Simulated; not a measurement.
# PtSeS (1T monolayer): band gap by G0W0 on LDA, part 2 of 2

How far does one-shot GW move the LDA gap of PtSeS (1T monolayer)?

LDA, then G0W0 on it, plane waves, PAW. Known limits of the many-body steps: not at the basis limit; coarse mesh for a sheet; no spin polarisation; d states lean on the start; no spin-orbit coupling.

So far. Step 2 (Bands along the symmetry lines): The gap is indirect, with the least direct gap 0.13 eV higher. Step 3 (The quasiparticle correction): The gap on the mesh goes from 1.68 eV to 2.64 eV, a correction of +0.96 eV. Between the two edge states, bare exchange in place of the xc potential would open the gap by 6.01 eV, and correlation takes back 5.05 eV. The start differs from the 1.50 eV found before because this mesh misses an edge.

## (3) The quasiparticle correction (continued)

Level of this step: G0W0 on LDA, plane waves, PAW; PAW set soft_1.

Limits: finite bands, cutoff and mesh; coarse mesh for a sheet; no spin polarisation; d states lean on the start; no spin-orbit coupling. v1 is the top filled band, c1 the lowest empty one. The levels before and after the correction (eV, zero at the valence-band top of each column):

```csv
,conduction bottom,valence top
Kohn-Sham,1.68,0.00
G0W0,2.64,0.00
```

```csv
,level,occupation,energy (eV)
Kohn-Sham,(0.167 0.167 0) v2,2,-0.697
Kohn-Sham,(0.167 0.167 0) v1,2,0.000
Kohn-Sham,(0.167 0.167 0) c1,0,1.850
Kohn-Sham,(0.167 0.167 0) c2,0,2.023
Kohn-Sham,(0.333 0.333 0) v2,2,-1.059
Kohn-Sham,(0.333 0.333 0) v1,2,-0.772
Kohn-Sham,(0.333 0.333 0) c1,0,1.684
Kohn-Sham,(0.333 0.333 0) c2,0,2.201
G0W0,(0.167 0.167 0) v2,2,-0.688
G0W0,(0.167 0.167 0) v1,2,0.000
G0W0,(0.167 0.167 0) c1,0,2.808
G0W0,(0.167 0.167 0) c2,0,3.015
G0W0,(0.333 0.333 0) v2,2,-1.055
G0W0,(0.333 0.333 0) v1,2,-0.771
G0W0,(0.333 0.333 0) c1,0,2.644
G0W0,(0.333 0.333 0) c2,0,3.202
```

The parts of the quasiparticle energy at the two band edges (eV; QP = start + Σx + Σc − Vxc):

| run | edge | start | Σx | Σc | Vxc | Z | QP |
| --- | --- | --- | --- | --- | --- | --- | --- |
| G0W0 | valence top | -6.18 | -20.30 | 2.08 | -18.08 | 0.71 | -6.31 |
| G0W0 | conduction bottom | -4.49 | -15.81 | -2.97 | -19.61 | 0.72 | -3.67 |

## (4) What spin-orbit coupling does to the gap

The many-body steps leave out spin-orbit coupling, so its effect is taken from a two-component run, with twice the bands.

This step: DFT, LDA with spin-orbit coupling, plane waves, PAW; PAW set soft_1.

Contents of input.yaml:

```yaml
crystal:
  lattice:
    - [3.5927882683, 0.0, 0.0]
    - [-1.7963941341, 3.1114459108, 0.0]
    - [0.0, 0.0, 28.2]
  atoms:
    - { symbol: Pt, position: [0.0, 0.0, 0.5023654273] }
    - { symbol: S, position: [0.3333333333, 0.6666666667, 0.5443988322] }
    - { symbol: Se, position: [0.6666666667, 0.3333333333, 0.4556011678] }
  periodic: [true, true, false]
kpoints:
  mp_grid: { grid: [6, 6, 1] }
  band_path:
    path:
      - [0.0, 0.0, 0.0]
      - [0.5, 0.0, 0.0]
      - [0.3333333333, 0.3333333333, 0.0]
      - [0.1333333333, 0.1333333333, 0.0]
      - [0.25, 0.0, 0.0]
      - [0.2, 0.0, 0.0]
    npoints: 1
hamiltonian:
  xc: lda
  pseudopotentials: { kind: paw_fr, paw: { folder: soft_1 }, xc_functional: pbe }
scf:
  occupations: { method: fixed }
  n_extra_bands: 10
magnetization:
  noncollinear: true
  spin_orbit: true
output:
  eigenvalues: true
```

The run is started by

```sh
dft run input.yaml --threads 4 --pin off --max-ram 17510MiB --backend cpu --events-out ev --progress --plain --runs-dir out
```

Numbers of over 12 decimals in the logs are rounded to 6 here.

The log of the run:

```text
[...]
non-collinear run that drives no moment, with spin-orbit: no starting moment large enough to seed its density (crystal.atoms[].spin), no starting occupations that ask for one, no magnetisation constraint and no magnetic field, so the semilocal B_xc is pinned to zero
Crystal: 3 atoms, lattice volume = 315.241 Å³
Basis set: ecut = 420 eV, 6059 PW (Γ)
Bands: 50, of which v1, the nominal top of the filled ones, is band 40 counted from 1 (39 counted from 0)
Symmetry: 6 space group operations + 6 with time reversal
[...]
k-points: 7 of 36 (time reversal used)
Projection manifold: j_resolved (fully-relativistic pseudo-atomic orbitals)
[...]
SCF iter   1: F=—  HF=-18534.834584 eV  |F-HF|=—  |Δ(HF+E_count)|=         —  Δρ=4.02e-2  dr2=6.09e0  dr2_m=0.00e0 (ungated)  ethr=3.10e-3  |M|=0.00e0 ∫|m|=0.00e0 μB  |m|>n=0.0e0 m-floor=0.0e0 τ_xc=0.0e0  β_m=0.30  ⟨swp⟩=7.0  Hψ=1716  notcnv=0  defer=42
[...]
SCF iter  13: F=-18533.554992 eV  HF=-18533.554992 eV  |F-HF|=2.14e-9  |Δ(HF+E_count)|=   1.15e-8  Δρ=9.45e-7  dr2=2.96e-9  dr2_m=0.00e0 (ungated)  ethr=2.50e-10  |M|=0.00e0 ∫|m|=0.00e0 μB  |m|>n=0.0e0 m-floor=0.0e0 τ_xc=0.0e0  ⟨swp⟩=2.3  Hψ=604  notcnv=0
SCF 1 converged in 13 iterations: F = -18533.554992 eV  dr2 = 2.96e-9
[...]
SCF converged after 13 iterations
Magnetization: |M| = 0.0000 μB,  M = (+0.0000, +0.0000, +0.0000) μB
Absolute magnetization: 0.0000 μB (∫|m|)
  site 0: m = (+0.0000, +0.0000, +0.0000) μB, |m| = 0.0000 μB  (R = 0.99 Å)
  site 1: m = (+0.0000, +0.0000, +0.0000) μB, |m| = 0.0000 μB  (R = 0.99 Å)
  site 2: m = (+0.0000, +0.0000, +0.0000) μB, |m| = 0.0000 μB  (R = 1.01 Å)
Free energy (F): -18533.554992 eV
[...]
Internal energy: -18533.554992 eV  (E = F + TS)
E sigma→0 (E₀):  -18533.554992 eV
Fermi energy:    -6.040035 eV
[...]
--- Band table (eV; the first three rows and the last of 7) ---
  k-point 0: bands = [... 36 lower, -6.4964, -6.4964, -6.1777, -6.1777, -3.0250, -3.0250, -2.8751, -2.8751, ... 6 higher]
  k-point 1: bands = [... 36 lower, -6.4871, -6.3167, -6.1262, -6.0743, -4.3585, -4.3292, -3.3248, -3.3157, ... 6 higher]
  k-point 2: bands = [... 36 lower, -7.1736, -7.0737, -6.6802, -6.5569, -4.2246, -4.1900, -3.3748, -3.3685, ... 6 higher]
  k-point 6: bands = [... 36 lower, -7.2857, -7.1522, -7.0177, -6.8400, -4.4767, -4.4761, -4.0086, -3.9061, ... 6 higher]
  ° read free of the cell's end (the report's vacuum.weakly_bound_levels)
  °? not known for the slab's own: over its row's bound_up_to_ev there, or no deeper under its free states than its continued_xc_part_ev in size
```

It took 16 s on 4 threads of Arm Neoverse V2, shared host; peak memory 1.4 GiB; 60 s of CPU time.

This step gave:

```
gap                             : 1.352 eV
valence top at                  : k = (0.133, 0.133, 0.000)
conduction bottom at            : k = (0.250, 0.000, 0.000)
least direct gap                : 1.499 eV
cell height                     : 28.20 Å
thickness between outer atoms   : 2.504 Å
ionisation potential (top face) : 6.370 eV
electron affinity (top face)    : 5.017 eV
```

The gap stands −0.15 eV against LDA.

With spin-orbit coupling the LDA gap goes from 1.503 eV to 1.352 eV, a change of −0.150 eV, read at the same corners and edge points and on the mesh. Added to the G0W0 gap, 2.644 eV, it gives 2.493 eV.

## (5) Results

| Item | Value |
| --- | --- |
| LDA gap | 1.50 eV, indirect |
| G0W0 gap on the mesh | 2.64 eV, from k = (0.167, 0.167, 0.000) to k = (0.333, 0.333, 0.000) |
| with the spin-orbit change | 2.49 eV |
| GW settings | 6×6×1 mesh, 375 empty bands, screening to 65 eV, PAW set soft_1 files |
| known limits | not at the basis limit; coarse mesh for a sheet; no spin polarisation; d states lean on the start |

The starting gap on the GW mesh lies 0.18 eV above that of the first step, which used other files or more points, so the gap over the zone is lower by roughly that much. The correction moves the gap on the mesh from 1.68 eV to 2.64 eV (+0.96 eV): the valence edge shifts by −0.13 eV and the conduction edge by +0.83 eV on the run's own scale; in a sheet such absolute shifts are far from their band limit. Z is 0.71 and 0.72 at the edges, as usual for well-defined quasiparticles. The GW step took 2.9 min, about 37 times the 4.8 s of the LDA step. The run is at finite bands, cutoff and mesh; with a second rung (174 bands and 36 eV gave 2.60 eV, 395 bands and 65 eV 2.64 eV), a line in one over the bands estimates the limit at 2.68 eV on this mesh. The mesh in the plane is coarse for a sheet; gap and any exciton binding can still move on denser ones. The runs have no spin polarisation. For a closed low-spin shell that is the natural state; where a d or f shell is open it is a constraint, and the gap is then not the crystal's own. With d states at the gap, one-shot GW leans hard on its start.

[Paths, hosts, dates, memory and timing lines, banners, echoed tables and standing remarks are left out of the program output.]

[Logs are printed without paths, hosts, clocks, repeated set-up lines and the standing remarks that a program may print on its own settings, such as how far it seeks lower states.]

[Runs of the session that timed out or met a known fault of the program may be left out.]

[Cells called generated may have been cut or substituted from an entry of the Crystallography Open Database or the Materials Project.]

[Hosts, paths, dates, database ids (printed as entryN), source tags and the programs' standing remarks are cut or masked in the printed files.]
